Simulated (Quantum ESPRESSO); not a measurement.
# Carriers in Cd2TeS (invented, CuAu-ordered zincblende type), part 3 of 7

Wanted: the gap, valleys, effective masses and constant-relaxation-time transport of Cd2TeS (invented, CuAu-ordered zincblende type).

Quantum ESPRESSO 7.5; DFT PBEsol, scalar-relativistic, plane waves, PseudoDojo norm-conserving pseudopotentials.

So far, gap on the ground-state mesh (eV): step 2 (a first look on a coarse mesh) 0.772; step 3 (relaxing the structure) 0.430. The relaxed cell has a = 4.364, c = 6.131 Å (conventional setting).

## Step 4: Ground state

The self-consistent density of the unstrained cell, on which its band runs build.

Input file scf.in:

```
&CONTROL
  calculation = 'scf'
  prefix      = 'x'
  outdir      = './tmp'
  pseudo_dir  = './pseudo'
  tprnfor     = .true.
  tstress     = .true.
/
&SYSTEM
  ibrav       = 0
  nat         = 4
  ntyp        = 3
  ecutwfc     = 102.0
  occupations = 'fixed'
  nbnd        = 33
/
&ELECTRONS
  conv_thr         = 1.0d-12
  mixing_beta      = 0.7
  electron_maxstep = 100
/
ATOMIC_SPECIES
 S      32.0600  S.upf
 Te    127.6000  Te.upf
 Cd    112.4140  Cd.upf
CELL_PARAMETERS angstrom
     4.364449337    0.000000000    0.000000000
     0.000000000    4.364449337    0.000000000
     0.000000000    0.000000000    6.130811564
ATOMIC_POSITIONS crystal
 S      0.000000000   0.000000000   0.000000000
 Te     0.500000000   0.500000000   0.500000000
 Cd     0.000000000   0.500000000   0.219785015
 Cd     0.500000000   0.000000000   0.780214985
K_POINTS automatic
 6 6 4 0 0 0
```

Launch:

```
OMP_NUM_THREADS=1 mpirun -n 4 pw.x -nk 4 -in scf.in > scf.out
```

The program printed:

```text
[banner, memory and clock lines left out]
Program PWSCF v.7.5

     Message from routine setup:
     using ibrav=0 with symmetry is DISCOURAGED, use correct ibrav instead

     G-vector sticks info

     bravais-lattice index     =            0
     lattice parameter (alat)  =       8.2476  a.u.
     unit-cell volume          =     788.0858 (a.u.)^3
     number of atoms/cell      =            4
     number of atomic types    =            3
     number of electrons       =        62.00
     number of Kohn-Sham states=           33
     kinetic-energy cutoff     =     102.0000  Ry
     charge density cutoff     =     408.0000  Ry
     scf convergence threshold =      1.0E-12
     mixing beta               =       0.7000
     number of iterations used =            8  plain     mixing
     Exchange-correlation= PBESOL
                           (   1   4  10   8   0   0   0)

     celldm(1)=   8.247614  celldm(2)=   0.000000  celldm(3)=   0.000000
     celldm(4)=   0.000000  celldm(5)=   0.000000  celldm(6)=   0.000000

     crystal axes: (cart. coord. in units of alat)
               a(1) = (   1.000000   0.000000   0.000000 )
               a(2) = (   0.000000   1.000000   0.000000 )
               a(3) = (   0.000000   0.000000   1.404716 )

     reciprocal axes: (cart. coord. in units 2 pi/alat)
               b(1) = (  1.000000  0.000000  0.000000 )
               b(2) = (  0.000000  1.000000  0.000000 )
               b(3) = (  0.000000  0.000000  0.711888 )

     PseudoPot. # 1 for S  read from file:
     ./pseudo/S.upf
     Pseudo is Norm-conserving + core correction, Zval =  6.0
     Using radial grid of 1146 points,  6 beta functions with:
                l(1) =   0
                l(2) =   0
                l(3) =   1
                l(4) =   1
                l(5) =   2
                l(6) =   2

     PseudoPot. # 2 for Te read from file:
     ./pseudo/Te.upf
     Pseudo is Norm-conserving + core correction, Zval = 16.0
     Using radial grid of 1294 points,  6 beta functions with:
                l(1) =   0
                l(2) =   0
                l(3) =   1
                l(4) =   1
                l(5) =   2
                l(6) =   2

     PseudoPot. # 3 for Cd read from file:
     ./pseudo/Cd.upf
     Pseudo is Norm-conserving + core correction, Zval = 20.0
     Using radial grid of 1368 points,  6 beta functions with:
                l(1) =   0
                l(2) =   0
                l(3) =   1
                l(4) =   1
                l(5) =   2
                l(6) =   2

     atomic species   valence    mass     pseudopotential
     S                 6.00    32.06000     S ( 1.00)
     Te               16.00   127.60000     Te( 1.00)
     Cd               20.00   112.41400     Cd( 1.00)

      8 Sym. Ops. (no inversion) found

   Cartesian axes

     site n.     atom                  positions (alat units)
         1        S      tau(   1) = (   0.0000000   0.0000000   0.0000000  )
         2        Te     tau(   2) = (   0.5000000   0.5000000   0.7023580  )
         3        Cd     tau(   3) = (   0.0000000   0.5000000   0.3087355  )
         4        Cd     tau(   4) = (   0.5000000   0.0000000   1.0959804  )

     number of k points=    30
                       cart. coord. in units 2pi/alat
        k(    1) = (   0.0000000   0.0000000   0.0000000), wk =   0.0138889
        k(    2) = (   0.0000000   0.0000000   0.1779719), wk =   0.0277778
        k(    3) = (   0.0000000   0.0000000  -0.3559438), wk =   0.0138889
        k(    4) = (   0.0000000   0.1666667   0.0000000), wk =   0.0555556
        k(    5) = (   0.0000000   0.1666667   0.1779719), wk =   0.1111111
        k(    6) = (   0.0000000   0.1666667  -0.3559438), wk =   0.0555556
        k(    7) = (   0.0000000   0.3333333   0.0000000), wk =   0.0555556
        k(    8) = (   0.0000000   0.3333333   0.1779719), wk =   0.1111111
        k(    9) = (   0.0000000   0.3333333  -0.3559438), wk =   0.0555556
        k(   10) = (   0.0000000  -0.5000000   0.0000000), wk =   0.0277778
        k(   11) = (   0.0000000  -0.5000000   0.1779719), wk =   0.0555556
        k(   12) = (   0.0000000  -0.5000000  -0.3559438), wk =   0.0277778
        k(   13) = (   0.1666667   0.1666667   0.0000000), wk =   0.0555556
        k(   14) = (   0.1666667   0.1666667   0.1779719), wk =   0.1111111
        k(   15) = (   0.1666667   0.1666667  -0.3559438), wk =   0.0555556
        k(   16) = (   0.1666667   0.3333333   0.0000000), wk =   0.1111111
[...]
k(   23) = (   0.3333333   0.3333333   0.1779719), wk =   0.1111111
        k(   24) = (   0.3333333   0.3333333  -0.3559438), wk =   0.0555556
        k(   25) = (   0.3333333  -0.5000000   0.0000000), wk =   0.0555556
        k(   26) = (   0.3333333  -0.5000000   0.1779719), wk =   0.1111111
        k(   27) = (   0.3333333  -0.5000000  -0.3559438), wk =   0.0555556
        k(   28) = (  -0.5000000  -0.5000000   0.0000000), wk =   0.0138889
        k(   29) = (  -0.5000000  -0.5000000   0.1779719), wk =   0.0277778
        k(   30) = (  -0.5000000  -0.5000000  -0.3559438), wk =   0.0138889

     Dense  grid:   109795 G-vectors     FFT dimensions: (  54,  54,  75)

     Initial potential from superposition of free atoms

     starting charge      61.9993, renormalised to      62.0000
     Starting wfcs are   33 randomized atomic wfcs

     per-process dynamical memory:   125.4 Mb

     Self-consistent Calculation

     iteration #  1     ecut=   102.00 Ry     beta= 0.70
     Davidson diagonalization with overlap
     ethr =  1.00E-02,  avg # of iterations =  3.8

     Threshold (ethr) on eigenvalues was too large:
     Diagonalizing with lowered threshold

     Davidson diagonalization with overlap
     ethr =  2.93E-04,  avg # of iterations =  4.5

     total energy              =    -932.28249793 Ry
     estimated scf accuracy    <       0.18170851 Ry

     iteration #  2     ecut=   102.00 Ry     beta= 0.70
     Davidson diagonalization with overlap
     ethr =  2.93E-04,  avg # of iterations =  3.3

     total energy              =    -932.33199074 Ry
     estimated scf accuracy    <       0.12369907 Ry

     iteration #  3     ecut=   102.00 Ry     beta= 0.70
     Davidson diagonalization with overlap
     ethr =  2.00E-04,  avg # of iterations =  2.0

     total energy              =    -932.35790241 Ry
     estimated scf accuracy    <       0.00361651 Ry

     iteration #  4     ecut=   102.00 Ry     beta= 0.70
     Davidson diagonalization with overlap
     ethr =  5.83E-06,  avg # of iterations =  5.5

     total energy              =    -932.35893091 Ry
     estimated scf accuracy    <       0.00082990 Ry

     iteration #  5     ecut=   102.00 Ry     beta= 0.70
     Davidson diagonalization with overlap
     ethr =  1.34E-06,  avg # of iterations =  2.9

     total energy              =    -932.35910094 Ry
     estimated scf accuracy    <       0.00003132 Ry

     iteration #  6     ecut=   102.00 Ry     beta= 0.70
     Davidson diagonalization with overlap
     ethr =  5.05E-08,  avg # of iterations =  3.3

     total energy              =    -932.35910826 Ry
     estimated scf accuracy    <       0.00000134 Ry

     iteration #  7     ecut=   102.00 Ry     beta= 0.70
     Davidson diagonalization with overlap
     ethr =  2.16E-09,  avg # of iterations =  4.1

     total energy              =    -932.35910877 Ry
     estimated scf accuracy    <       0.00000007 Ry

     iteration #  8     ecut=   102.00 Ry     beta= 0.70
     Davidson diagonalization with overlap
     ethr =  1.17E-10,  avg # of iterations =  3.0

     total energy              =    -932.35910879 Ry
     estimated scf accuracy    <          6.8E-09 Ry

     iteration #  9     ecut=   102.00 Ry     beta= 0.70
     Davidson diagonalization with overlap
     ethr =  1.09E-11,  avg # of iterations =  2.9

     total energy              =    -932.35910879 Ry
     estimated scf accuracy    <          6.2E-10 Ry

     iteration # 10     ecut=   102.00 Ry     beta= 0.70
     Davidson diagonalization with overlap
     ethr =  1.01E-12,  avg # of iterations =  3.8

     total energy              =    -932.35910879 Ry
     estimated scf accuracy    <          6.5E-11 Ry

     iteration # 11     ecut=   102.00 Ry     beta= 0.70
     Davidson diagonalization with overlap
     ethr =  1.05E-13,  avg # of iterations =  2.4

     total energy              =    -932.35910879 Ry
     estimated scf accuracy    <          3.6E-12 Ry

     iteration # 12     ecut=   102.00 Ry     beta= 0.70
     Davidson diagonalization with overlap
     ethr =  1.00E-13,  avg # of iterations =  1.7

     End of self-consistent calculation

          k = 0.0000 0.0000 0.0000 ( 13757 PWs)   bands (ev):

   -94.3861 -94.3861 -55.5010 -55.5010 -55.4832 -55.4828 -55.4531 -55.4531
   -28.3623 -28.3608 -28.3608 -28.3284 -28.3193  -5.0456  -3.3867  -0.7139
    -0.7139  -0.6983  -0.5316  -0.4585  -0.4585  -0.3613  -0.3605  -0.2890
     0.1450   3.1658   5.2233   5.2233   7.2519   7.4813   7.4813   7.9114
    10.4221

          k = 0.0000 0.0000 0.1780 ( 13713 PWs)   bands (ev):

   -94.3861 -94.3861 -55.5010 -55.5010 -55.4831 -55.4829 -55.4531 -55.4531
   -28.3622 -28.3608 -28.3608 -28.3284 -28.3193  -5.0248  -3.3981  -0.6868
    -0.6868  -0.6573  -0.5199  -0.4942  -0.4942  -0.3736  -0.3559  -0.2938
    -0.0658   3.6500   5.3846   5.3846   6.0840   7.2027   7.2027   9.1589
    10.6521

          k = 0.0000 0.0000-0.3559 ( 13758 PWs)   bands (ev):

   -94.3861 -94.3861 -55.5010 -55.5010 -55.4831 -55.4829 -55.4531 -55.4531
   -28.3622 -28.3608 -28.3608 -28.3284 -28.3193  -5.0034  -3.4103  -0.6430
    -0.6430  -0.5652  -0.5466  -0.5466  -0.5167  -0.4002  -0.3503  -0.2994
    -0.2808   4.5293   4.9867   5.5997   5.5997   6.8810   6.8810  10.3269
    10.4728

          k = 0.0000 0.1667 0.0000 ( 13715 PWs)   bands (ev):

   -94.3861 -94.3861 -55.5011 -55.5010 -55.4831 -55.4829 -55.4531 -55.4531
   -28.3622 -28.3609 -28.3608 -28.3282 -28.3194  -5.0051  -3.3526  -0.7007
    -0.6735  -0.6620  -0.5387  -0.4797  -0.4486  -0.3607  -0.3557  -0.3019
     0.1927   3.2041   4.7791   5.3540   6.2252   6.9269   7.4323   8.8968
    10.6855

          k = 0.0000 0.1667 0.1780 ( 13707 PWs)   bands (ev):

[...]
10.8080

          k = 0.0000 0.1667-0.3559 ( 13704 PWs)   bands (ev):

[...]
10.7050

          k = 0.0000 0.3333 0.0000 ( 13706 PWs)   bands (ev):

[...]
11.0693

          k = 0.0000 0.3333 0.1780 ( 13694 PWs)   bands (ev):

[...]
10.8490

          k = 0.0000 0.3333-0.3559 ( 13722 PWs)   bands (ev):

[...]
10.3409

          k = 0.0000-0.5000 0.0000 ( 13714 PWs)   bands (ev):

[...]
11.1995

          k = 0.0000-0.5000 0.1780 ( 13708 PWs)   bands (ev):

[...]
10.6287

          k = 0.0000-0.5000-0.3559 ( 13732 PWs)   bands (ev):

[...]
10.0812

          k = 0.1667 0.1667 0.0000 ( 13711 PWs)   bands (ev):

[...]
11.5105

          k = 0.1667 0.1667 0.1780 ( 13713 PWs)   bands (ev):

[...]
11.3529

          k = 0.1667 0.1667-0.3559 ( 13682 PWs)   bands (ev):

[...]
10.7732

          k = 0.1667 0.3333 0.0000 ( 13702 PWs)   bands (ev):

[...]
11.3119

          k = 0.1667 0.3333 0.1780 ( 13712 PWs)   bands (ev):

[...]
k = 0.1667 0.3333-0.3559 ( 13696 PWs)   bands (ev):

[...]
k = 0.1667-0.5000 0.0000 ( 13718 PWs)   bands (ev):

[...]
k = 0.1667-0.5000 0.1780 ( 13706 PWs)   bands (ev):

[...]
k = 0.1667-0.5000-0.3559 ( 13728 PWs)   bands (ev):

[...]
k = 0.3333 0.3333 0.0000 ( 13711 PWs)   bands (ev):

[...]
k = 0.3333 0.3333 0.1780 ( 13700 PWs)   bands (ev):

[...]
11.0511

          k = 0.3333 0.3333-0.3559 ( 13714 PWs)   bands (ev):

[...]
11.3432

          k = 0.3333-0.5000 0.0000 ( 13732 PWs)   bands (ev):

[...]
10.7808

          k = 0.3333-0.5000 0.1780 ( 13706 PWs)   bands (ev):

[...]
10.7062

          k = 0.3333-0.5000-0.3559 ( 13676 PWs)   bands (ev):

[...]
11.6143

          k =-0.5000-0.5000 0.0000 ( 13716 PWs)   bands (ev):

[...]
10.4540

          k =-0.5000-0.5000 0.1780 ( 13740 PWs)   bands (ev):

   -94.3861 -94.3861 -55.5012 -55.5010 -55.4830 -55.4830 -55.4534 -55.4531
   -28.3615 -28.3612 -28.3612 -28.3267 -28.3198  -4.7641  -3.0830  -0.5538
    -0.5487  -0.5487  -0.4299  -0.4299  -0.4252  -0.3203  -0.3203   0.0943
     0.2400   3.1131   3.1131   4.9658   5.2594   5.2594   5.4703  11.1786
    11.1794

          k =-0.5000-0.5000-0.3559 ( 13672 PWs)   bands (ev):

   -94.3861 -94.3861 -55.5012 -55.5011 -55.4830 -55.4830 -55.4534 -55.4531
   -28.3615 -28.3612 -28.3612 -28.3267 -28.3198  -4.7642  -3.0859  -0.5950
    -0.5520  -0.5520  -0.4450  -0.3881  -0.3881  -0.3493  -0.3493   0.1307
     0.3361   3.1683   3.1683   4.8602   5.0541   5.0541   5.1851  11.8193
    11.8193

     highest occupied, lowest unoccupied level (ev):     7.4813    7.9114

!    total energy              =    -932.35910879 Ry
     estimated scf accuracy    <          1.3E-13 Ry

     The total energy is the sum of the following terms:
     one-electron contribution =    -611.84741215 Ry
     hartree contribution      =     318.63189712 Ry
     xc contribution           =    -151.28472757 Ry
     ewald contribution        =    -487.85886619 Ry

     convergence has been achieved in  12 iterations

     Forces acting on atoms (cartesian axes, Ry/au):

     atom    1 type  1   force =     0.00000000    0.00000000    0.00000000
     atom    2 type  2   force =     0.00000000    0.00000000    0.00000000
     atom    3 type  3   force =     0.00000000    0.00000000   -0.00000063
     atom    4 type  3   force =     0.00000000    0.00000000    0.00000063

     Total force =     0.000001     Total SCF correction =     0.000000
     SCF correction compared to forces is large: reduce conv_thr to get better values

     Computing stress (Cartesian axis) and pressure

          total   stress  (Ry/bohr**3)                   (kbar)     P=       -0.13
  -0.00000079  -0.00000000   0.00000000           -0.12       -0.00        0.00
  -0.00000000  -0.00000079   0.00000000           -0.00       -0.12        0.00
   0.00000000   0.00000000  -0.00000112            0.00        0.00       -0.16

     XML data file, charge density, pseudopotentials, collected wavefunctions
```

Wall time 73 s (4 MPI ranks of Arm Neoverse V2, shared host); peak memory 0.21 GiB.

Numbers from this step:

| Quantity | Value |
| --- | --- |
| gap on the ground-state mesh | 0.4301 eV |

At this level the gap is 0.43 eV on the k-mesh of the self-consistent run, which can miss the band edges.

(Continued in part 4 of 7.)

[Launcher and loader lines and one remark on files are left out of these logs.]

[Logs are printed without paths, hosts, clocks, repeated set-up lines and the standing remarks that a program may print on its own settings, such as how far it seeks lower states.]

[Hosts, paths, dates, database ids (printed as entryN), source tags and the programs' standing remarks are cut or masked in the printed files.]
